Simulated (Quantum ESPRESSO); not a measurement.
# SiO2 (Stishovite, P4_2/mnm): the Si K absorption edge

Aim: the near-edge shape at the Si K edge of SiO2 (Stishovite, P4_2/mnm), and what the core hole does to it.

Program: Quantum ESPRESSO 7.5. Level of theory: X-ray absorption near-edge structure, plane-wave PAW PBE, one-electron final states by a Lanczos continued fraction. Results are calculated unless marked as measured.

## 1. The structure

The structure is tetragonal, space group P4_2/mnm (No. 136). Conventional cell: a = 4.177 Å, b = 4.177 Å, c = 2.665 Å, α = 90.00°, β = 90.00°, γ = 90.00°. Nearest to Si lie 6 O at 1.76 to 1.81 Å. Nearest to O lie 3 Si at 1.76 to 1.81 Å. Farther neighbours and most contacts between anions are not listed.

## 2. Ground state of the crystal

A plain self-consistent run shows whether there is a gap, which decides the set-up of the core-hole run.

The PAW data sets are made with ld1.x, with reconstruction data.

File scf.in:

```
&control
   calculation='scf', prefix='x', pseudo_dir='../pp', outdir='tmp', tprnfor=.true.
/
&system
   ibrav=0, nat=6, ntyp=3, nbnd=20
   ecutwfc=47, ecutrho=360
   occupations='smearing', smearing='mv', degauss=0.015
/
&electrons
   conv_thr=6.0e-08, electron_maxstep=120
   mixing_beta=0.5
/
ATOMIC_SPECIES
Sia 1.0 Si.pbe-nl-kjpaw.UPF
Si 1.0 Si.pbe-nl-kjpaw.UPF
O 1.0 O.pbe-n-kjpaw.UPF
CELL_PARAMETERS angstrom
  4.17730000 0.00000000 0.00000000
  0.00000000 4.17730000 0.00000000
  0.00000000 0.00000000 2.66520000
ATOMIC_POSITIONS crystal
Sia  0.50000000 0.50000000 0.50000000
Si   0.00000000 0.00000000 0.00000000
O    0.80590000 0.19410000 0.50000000
O    0.69410000 0.69410000 0.00000000
O    0.19410000 0.80590000 0.50000000
O    0.30590000 0.30590000 0.00000000
K_POINTS automatic
7 7 10 0 0 0
```

The run is started by

```bash
$ OMP_NUM_THREADS=1 mpirun --oversubscribe --bind-to none -np 8 pw.x -nk 8 -in scf.in > scf.out
```

Log:

```text
     [... banner and references ...]
using ibrav=0 with symmetry is DISCOURAGED, use correct ibrav instead

     G-vector sticks info
     --------------------

     Using Slab Decomposition

     bravais-lattice index     =            0
     lattice parameter (alat)  =       7.8940  a.u.
     unit-cell volume          =     313.8468 (a.u.)^3
     number of atoms/cell      =            6
     number of atomic types    =            3
     number of electrons       =        32.00
     number of Kohn-Sham states=           20
     kinetic-energy cutoff     =      47.0000  Ry
     charge density cutoff     =     360.0000  Ry
     scf convergence threshold =      6.0E-08
     mixing beta               =       0.5000
     number of iterations used =            8  plain     mixing
     Exchange-correlation= SLA  PW   PBX  PBC
                           (   1   4   3   4   0   0   0)

     celldm(1)=   7.893953  celldm(2)=   0.000000  celldm(3)=   0.000000
     celldm(4)=   0.000000  celldm(5)=   0.000000  celldm(6)=   0.000000

     crystal axes: (cart. coord. in units of alat)
               a(1) = (   1.000000   0.000000   0.000000 )
               a(2) = (   0.000000   1.000000   0.000000 )
               a(3) = (   0.000000   0.000000   0.638020 )

     reciprocal axes: (cart. coord. in units 2 pi/alat)
               b(1) = (  1.000000  0.000000  0.000000 )
               b(2) = (  0.000000  1.000000  0.000000 )
               b(3) = (  0.000000  0.000000  1.567350 )

     PseudoPot. #1 for Si:     Pseudo is Projector augmented-wave + core cor, Zval =  4.0

     PseudoPot. #2 for Si:     Pseudo is Projector augmented-wave + core cor, Zval =  4.0

     ../pp/O.pbe-n-kjpaw.UPF
     Pseudo is Projector augmented-wave + core cor, Zval =  6.0
     Shape of augmentation charge: PSQ
     Using radial grid of 1095 points,  4 beta functions with:
                l(1) =   0
                l(2) =   0
                l(3) =   1
                l(4) =   1
     Q(r) pseudized with 0 coefficients

     atomic species   valence    mass     pseudopotential
     Sia               4.00     1.00000     Si( 1.00)
     Si                4.00     1.00000     Si( 1.00)
     O                 6.00     1.00000     O ( 1.00)

      8 Sym. Ops., with inversion, found

   Cartesian axes

     site n.     atom                  positions (alat units)
         1        Sia    tau(   1) = (   0.5000000   0.5000000   0.3190099  )
         2        Si     tau(   2) = (   0.0000000   0.0000000   0.0000000  )
         3        O      tau(   3) = (   0.8059000   0.1941000   0.3190099  )
         4        O      tau(   4) = (   0.6941000   0.6941000   0.0000000  )
         5        O      tau(   5) = (   0.1941000   0.8059000   0.3190099  )
         6        O      tau(   6) = (   0.3059000   0.3059000   0.0000000  )

     number of k points=    96  Marzari-Vanderbilt smearing, width (Ry)=  0.0150
                       cart. coord. in units 2pi/alat
        k(    1) = (   0.0000000   0.0000000   0.0000000), wk =   0.0040816
        k(    2) = (   0.0000000   0.0000000   0.1567350), wk =   0.0081633
        k(    3) = (   0.0000000   0.0000000   0.3134699), wk =   0.0081633
        k(    4) = (   0.0000000   0.0000000   0.4702049), wk =   0.0081633
        k(    5) = (   0.0000000   0.0000000   0.6269398), wk =   0.0081633
[...]
k(   94) = (  -0.4285714   0.4285714  -0.4702049), wk =   0.0163265
        k(   95) = (  -0.4285714   0.4285714  -0.6269398), wk =   0.0163265
        k(   96) = (  -0.4285714   0.4285714   0.7836748), wk =   0.0081633

     Dense  grid:    36203 G-vectors     FFT dimensions: (  48,  48,  32)

     Smooth grid:    13657 G-vectors     FFT dimensions: (  36,  36,  24)

     Initial potential from superposition of free atoms

     starting charge      31.9989, renormalised to      32.0000
     Starting wfcs are   24 randomized atomic wfcs
[...]
17.6674  19.7096  21.1127  21.1154

          k = 0.0000 0.0000 0.4702 (  1707 PWs)   bands (ev):

[...]
18.3968  20.9137  21.1237  22.5844

          k = 0.0000 0.0000 0.6269 (  1711 PWs)   bands (ev):

[...]
18.9528  20.5931  22.1276  23.3233

          k = 0.0000 0.0000-0.7837 (  1690 PWs)   bands (ev):

[...]
k = 0.0000 0.1429-0.7837 (  1688 PWs)   bands (ev):

[...]
k = 0.0000 0.2857-0.7837 (  1700 PWs)   bands (ev):

[...]
k = 0.0000 0.4286-0.7837 (  1696 PWs)   bands (ev):

[...]
k = 0.1429 0.1429-0.7837 (  1694 PWs)   bands (ev):

[...]
k = 0.1429 0.2857-0.7837 (  1686 PWs)   bands (ev):

[...]
k = 0.1429 0.4286-0.7837 (  1708 PWs)   bands (ev):

[...]
k = 0.2857 0.2857-0.7837 (  1686 PWs)   bands (ev):

[...]
k = 0.2857 0.4286-0.7837 (  1682 PWs)   bands (ev):

[...]
k = 0.4286 0.4286 0.3135 (  1690 PWs)   bands (ev):

[...]
k = 0.4286 0.4286 0.4702 (  1694 PWs)   bands (ev):

[...]
k = 0.4286 0.4286 0.6269 (  1697 PWs)   bands (ev):

[...]
k = 0.4286 0.4286-0.7837 (  1694 PWs)   bands (ev):

[...]
k =-0.1429 0.1429 0.0000 (  1726 PWs)   bands (ev):

[...]
k =-0.1429 0.1429-0.1567 (  1718 PWs)   bands (ev):

[...]
k =-0.1429 0.1429-0.3135 (  1710 PWs)   bands (ev):

[...]
k =-0.1429 0.1429-0.4702 (  1713 PWs)   bands (ev):

[...]
k =-0.1429 0.1429-0.6269 (  1697 PWs)   bands (ev):

[...]
k =-0.1429 0.1429 0.7837 (  1694 PWs)   bands (ev):

[...]
k =-0.1429 0.2857 0.0000 (  1717 PWs)   bands (ev):

[...]
k =-0.1429 0.2857-0.1567 (  1714 PWs)   bands (ev):

[...]
k =-0.1429 0.2857 0.7837 (  1686 PWs)   bands (ev):

[...]
k =-0.1429 0.4286 0.0000 (  1708 PWs)   bands (ev):

[...]
k =-0.2857 0.4286 0.7837 (  1682 PWs)   bands (ev):

[...]
k =-0.4286 0.4286 0.0000 (  1724 PWs)   bands (ev):

[...]
k =-0.4286 0.4286-0.3135 (  1690 PWs)   bands (ev):

[...]
k =-0.4286 0.4286-0.4702 (  1694 PWs)   bands (ev):

[...]
18.5145  18.6287  22.1655  22.2315

          k =-0.4286 0.4286-0.6269 (  1697 PWs)   bands (ev):

[...]
5.0704   5.9405   5.9504   6.7715   8.6268   8.7700   8.8800   9.0943
    18.0516  18.1118  21.8166  21.8814

          k =-0.4286 0.4286 0.7837 (  1694 PWs)   bands (ev):

    -8.9878  -8.9690  -7.8096  -7.7776  -0.1782  -0.0629   2.4394   2.4816
     5.1709   5.9840   6.0793   6.8214   8.6709   8.7292   8.9419   9.0718
    17.8591  17.8853  21.6540  21.7406

     the Fermi energy is    13.0844 ev

!    total energy              =    -260.68106979 Ry
     total all-electron energy =     -1762.760361 Ry
     estimated scf accuracy    <       0.00000003 Ry
     smearing contrib. (-TS)   =       0.00000000 Ry
     internal energy E=F+TS    =    -260.68106979 Ry

     The total energy is F=E-TS. E is the sum of the following terms:
     one-electron contribution =     -12.04417005 Ry
     hartree contribution      =      31.95052318 Ry
     xc contribution           =     -40.84216755 Ry
     ewald contribution        =    -127.90164666 Ry
     one-center paw contrib.   =    -111.84360870 Ry

     convergence has been achieved in  11 iterations

     Forces acting on atoms (cartesian axes, Ry/au):

     atom    1 type  1   force =     0.00000000    0.00000000    0.00000000
     atom    2 type  2   force =     0.00000000    0.00000000    0.00000000
     atom    3 type  3   force =    -0.00255337    0.00255337    0.00000000
     atom    4 type  3   force =     0.00255365    0.00255365    0.00000000
     atom    5 type  3   force =     0.00255337   -0.00255337    0.00000000
     atom    6 type  3   force =    -0.00255365   -0.00255365    0.00000000

     Total force =     0.007222     Total SCF correction =     0.000127

     XML data file, charge density, pseudopotentials, collected wavefunctions

=------------------------------------------------------------------------------=
   JOB DONE.
=------------------------------------------------------------------------------=
```

Run time: 11 s. Hardware: 8 MPI ranks of Arm Neoverse V2, shared host; peak memory 0.07 GiB.

Absorbing atoms carry a label of their own (element plus a letter or digit), as the spectrum program needs them as separate species.

The mesh shows a gap of 5.62 eV, so the hole is first treated in a charged cell, without the excited electron.

## 3. Spectrum without a core hole, Si atom 1

This cheap baseline ignores the attraction of the hole: it shows the absorber's empty states as they are in the ground state.

The absorber has 4 O at 1.76 Å and 2 O at 1.81 Å (octahedral, site symmetry mmm).

File xspectra.in:

```
&input_xspectra
   calculation='xanes_dipole', edge='K'
   prefix='x', outdir='tmp', xiabs=1, xe0=13.3881
   xonly_plot=.false., x_save_file='xanes.sav'
   xniter=3000, xcheck_conv=20, xerror=0.005
   xcoordcrys=.false., xepsilon(1)=1, xepsilon(2)=0, xepsilon(3)=0
/
&plot
   xnepoint=413, xemin=-10, xemax=45, terminator=.true., cut_occ_states=.true.
   xgamma=0.4
/
&pseudos
   filecore='../Si.wfc'
/
&cut_occ
   cut_desmooth=0.1, cut_stepl=0.05, cut_stepu=0.05, cut_ierror=1e-5
/
6 6 8 0 0 0
```

The run is started by

```bash
$ OMP_NUM_THREADS=1 mpirun --oversubscribe --bind-to none -np 8 xspectra.x -nk 8 -in xspectra.in > xspectra.out
```

Log:

```text
     [... banner and references ...]
Reading input_file

     calculation: xanes_dipole

     xepsilon  [cartesian coordinates]:   1.000000   0.000000   0.000000

     xonly_plot: FALSE
        => complete calculation: Lanczos + spectrum plot

     filecore (core-wavefunction file): ../Si.wfc

     main plot parameters:
        cut_occ_states: TRUE
        gamma_mode:  constant
        -> using xgamma [eV]:  0.40
        xemin [eV]: -10.00
        xemax [eV]:  45.00
        xnepoint:  413
        xe0 [eV]:  13.388100 (energy zero read in input file)

[...]
Results of STEP 1 successfully written in x_save_file
     x_save_file name:
     ->  xanes.sav
     x_save_file version:  2

     ... End STEP 1 ...

     ... Begin STEP 2 ...

     The spectrum is calculated using the following parameters:
        xe0 [eV]:   13.3881
        the occupied states are elimintate from the spectrum
        xemin [eV]: -10.00
        xemax [eV]:  45.00
        xnepoint:  413
        constant broadening parameter [eV]:    0.400
        Core level energy [eV]:  -1839.
         (from electron binding energy of neutral atoms in X-ray data booklet)

     Cross-section successfully written in xanes.dat

     ... End STEP 2 ...

                                END JOB XSpectra
```

Wall time 20 s (8 MPI ranks); peak memory 0.07 GiB; 2.7 min of CPU time.

The Si K spectrum, Si atom 1, no core hole (energy from the lowest empty level; intensity scaled to a mean of 1 over the first 20 eV; the points at xe0, where the cut of filled states can leave a spike, are interpolated; polarised curves are means over the symmetry-equivalent atoms):

```csv
E (eV),isotropic,ε ⊥ c,ε ∥ c
-2.0,0.03,0.03,0.03
-1.5,0.04,0.04,0.03
-1.0,0.04,0.04,0.04
-0.5,0.05,0.05,0.04
0.0,0.06,0.06,0.05
0.5,0.08,0.08,0.07
1.0,0.11,0.11,0.10
1.5,0.17,0.17,0.17
2.0,0.28,0.27,0.32
2.5,0.44,0.44,0.43
3.0,0.59,0.68,0.41
3.5,0.76,0.95,0.38
4.0,1.00,1.26,0.47
4.5,1.27,1.51,0.77
5.0,1.51,1.72,1.09
5.5,1.62,1.88,1.09
6.0,1.87,2.22,1.17
6.5,1.89,2.16,1.34
7.0,1.89,1.99,1.70
7.5,1.89,1.86,1.96
8.0,2.13,2.05,2.27
8.5,2.08,2.04,2.16
9.0,1.99,1.84,2.29
9.5,1.85,1.61,2.32
10.0,1.71,1.43,2.26
10.5,1.33,1.06,1.86
11.0,0.98,0.77,1.38
11.5,0.93,0.82,1.17
12.0,0.95,0.79,1.28
12.5,0.93,0.69,1.41
13.0,0.90,0.63,1.43
13.5,0.85,0.63,1.31
14.0,0.85,0.60,1.35
14.5,0.77,0.60,1.11
15.0,0.64,0.52,0.88
15.5,0.47,0.44,0.52
16.0,0.45,0.47,0.42
16.5,0.58,0.63,0.47
17.0,0.66,0.75,0.49
17.5,0.56,0.63,0.43
18.0,0.59,0.65,0.45
18.5,0.62,0.69,0.46
19.0,0.66,0.71,0.57
19.5,0.82,0.82,0.81
20.0,0.84,0.85,0.82
20.5,0.72,0.76,0.64
21.0,0.63,0.67,0.54
21.5,0.52,0.56,0.45
22.0,0.53,0.57,0.46
22.5,0.50,0.51,0.49
23.0,0.59,0.56,0.66
23.5,0.67,0.60,0.81
24.0,0.67,0.65,0.71
24.5,0.70,0.74,0.60
25.0,0.65,0.74,0.48
25.5,0.57,0.67,0.36
26.0,0.45,0.49,0.36
26.5,0.46,0.51,0.38
27.0,0.48,0.45,0.53
27.5,0.54,0.47,0.69
28.0,0.57,0.52,0.66
28.5,0.63,0.64,0.62
29.0,0.60,0.63,0.55
29.5,0.54,0.55,0.51
30.0,0.50,0.50,0.51
30.5,0.46,0.46,0.47
31.0,0.50,0.49,0.51
31.5,0.55,0.55,0.57
32.0,0.55,0.52,0.60
```

Main maxima below 24 eV (height): 6.8 eV (1.92), 8.1 eV (2.14), 17.0 eV (0.67) and 19.8 eV (0.88). A K edge sees empty p states on the absorber.

## 4. Another broadening

The final state's lifetime shortens with energy, so measured features broaden above the edge; the saved Lanczos coefficients are redrawn with a width that grows.

File xspectra_plot.in:

```
&input_xspectra
   calculation='xanes_dipole', edge='K'
   prefix='x', outdir='tmp', xiabs=1, xe0=13.3881
   xonly_plot=.true., x_save_file='xanes.sav'
   xniter=3000, xcheck_conv=20, xerror=0.005
   xcoordcrys=.false., xepsilon(1)=1, xepsilon(2)=0, xepsilon(3)=0
/
&plot
   xnepoint=413, xemin=-10, xemax=45, terminator=.true., cut_occ_states=.true.
   gamma_mode='variable', gamma_energy(1)=4, gamma_energy(2)=25, gamma_value(1)=0.3, gamma_value(2)=2.5
/
&pseudos
   filecore='../Si.wfc'
/
&cut_occ
   cut_desmooth=0.1, cut_stepl=0.05, cut_stepu=0.05, cut_ierror=1e-5
/
6 6 8 0 0 0
```

The run is started by

```bash
$ OMP_NUM_THREADS=1 xspectra.x -in xspectra_plot.in > xspectra_plot.out
```

Log:

```text
     [... banner and references ...]
Reading input_file
     -------------------------------------------------------------------------

     calculation: xanes_dipole

     xonly_plot: TRUE
        => only the spectrum plot

     main plot parameters:
        cut_occ_states: TRUE
        gamma_mode:  variable
        -> first, constant up to point ( 4.00, 0.30) [eV]
        -> then, linear up to point (25.00, 2.50) [eV]
        -> finally, constant up to xemax
        xemin [eV]: -10.00
        xemax [eV]:  45.00
        xnepoint:  413
[...]
xemin [eV]: -10.00
        xemax [eV]:  45.00
        xnepoint:  413
        energy-dependent broadening parameter:
         -> first, constant up to point ( 4.00, 0.30) [eV]
         -> then, linear up to point (25.00, 2.50) [eV]
         -> finally, constant up to xemax
        Core level energy [eV]:  -1839.
         (from electron binding energy of neutral atoms in X-ray data booklet)

     Cross-section successfully written in xanes.dat

     -------------------------------------------------------------------------
                                END JOB XSpectra
     -------------------------------------------------------------------------
[key lines of the parts left out:]
Fermi level [eV]:  10.5784
```

The job ended after 5.3 s (1 MPI rank; peak memory 0.05 GiB).

With a Lorentzian half width 0.3 eV up to 4 eV, rising linearly to 2.5 eV at 25 eV (counted from xe0, 2.8 eV below the zero used here), the maxima are 8.0 eV (1.88).

## 5. Reference energy of the supercell

The photon energy needs a difference of total energies, so the cell and mesh of the coming hole run are first run without a hole.

File scf.in:

```
&control
   calculation='scf', prefix='x', pseudo_dir='../pp', outdir='tmp', tprnfor=.true.
/
&system
   ibrav=0, nat=12, ntyp=2, nbnd=36
   ecutwfc=47, ecutrho=360
   occupations='fixed'
/
&electrons
   conv_thr=1.2e-07, electron_maxstep=120
   mixing_beta=0.5
/
ATOMIC_SPECIES
Si 1.0 Si.pbe-nl-kjpaw.UPF
O 1.0 O.pbe-n-kjpaw.UPF
CELL_PARAMETERS angstrom
  4.17730000 0.00000000 2.66520000
  0.00000000 4.17730000 2.66520000
  0.00000000 -4.17730000 2.66520000
ATOMIC_POSITIONS crystal
Si   0.50000000 0.25000000 0.75000000
Si   0.50000000 0.75000000 0.25000000
Si   0.00000000 0.00000000 0.00000000
Si   0.00000000 0.50000000 0.50000000
O    0.80590000 0.94410000 0.75000000
O    0.80590000 0.44410000 0.25000000
O    0.69410000 0.00000000 0.30590000
O    0.69410000 0.50000000 0.80590000
O    0.19410000 0.55590000 0.75000000
O    0.19410000 0.05590000 0.25000000
O    0.30590000 0.00000000 0.69410000
O    0.30590000 0.50000000 0.19410000
K_POINTS automatic
5 5 5 0 0 0
```

The run is started by

```bash
$ OMP_NUM_THREADS=1 mpirun --oversubscribe --bind-to none -np 8 pw.x -nk 8 -in scf.in > scf.out
```

Log:

```text
     [... banner and references ...]
[banner, memory and clock lines left out]
Found identity + (  0.0000 -0.5000  0.5000) symmetry
     This is a supercell, fractional translations are disabled
     using ibrav=0 with symmetry is DISCOURAGED, use correct ibrav instead

     G-vector sticks info

     bravais-lattice index     =            0
     lattice parameter (alat)  =       9.3638  a.u.
     unit-cell volume          =     627.6936 (a.u.)^3
     number of atoms/cell      =           12
[...]
Forces acting on atoms (cartesian axes, Ry/au):

     atom    1 type  1   force =     0.00000000    0.00000000    0.00000003
     atom    2 type  1   force =    -0.00000000    0.00000000   -0.00000003
     atom    3 type  1   force =     0.00000000   -0.00000000   -0.00000000
[...]
atom   11 type  2   force =    -0.00255550   -0.00255550   -0.00000000
     atom   12 type  2   force =    -0.00255412   -0.00255412   -0.00000000

     Total force =     0.010224     Total SCF correction =     0.000133

     XML data file, charge density, pseudopotentials, collected wavefunctions
[key lines of the parts left out:]
!    total energy              =    -521.36213451 Ry
convergence has been achieved in  12 iterations
```

Run time: 24 s. Hardware: 8 MPI ranks; peak memory 0.12 GiB; 3.2 min of CPU time.

Reference energy: -47967.153 eV with the cores included.

(Continued in part 2 of 3.)

[Banner, clock and machine lines of the logs are left out without a mark of their own.]

[Logs are printed without paths, hosts, clocks, repeated set-up lines and the standing remarks that a program may print on its own settings, such as how far it seeks lower states.]

[Hosts, paths, dates, database ids (printed as entryN), source tags and the programs' standing remarks are cut or masked in the printed files.]

[Lists of maxima count a maximum above −3 eV only where it reaches 4 % of the highest in the window and stands out from its surroundings by 2 % of it (1.5 % where it reaches 55 %); shoulders and weaker maxima are passed over, and of the rest the first, up to two pre-edge ones and the few strongest are named.]
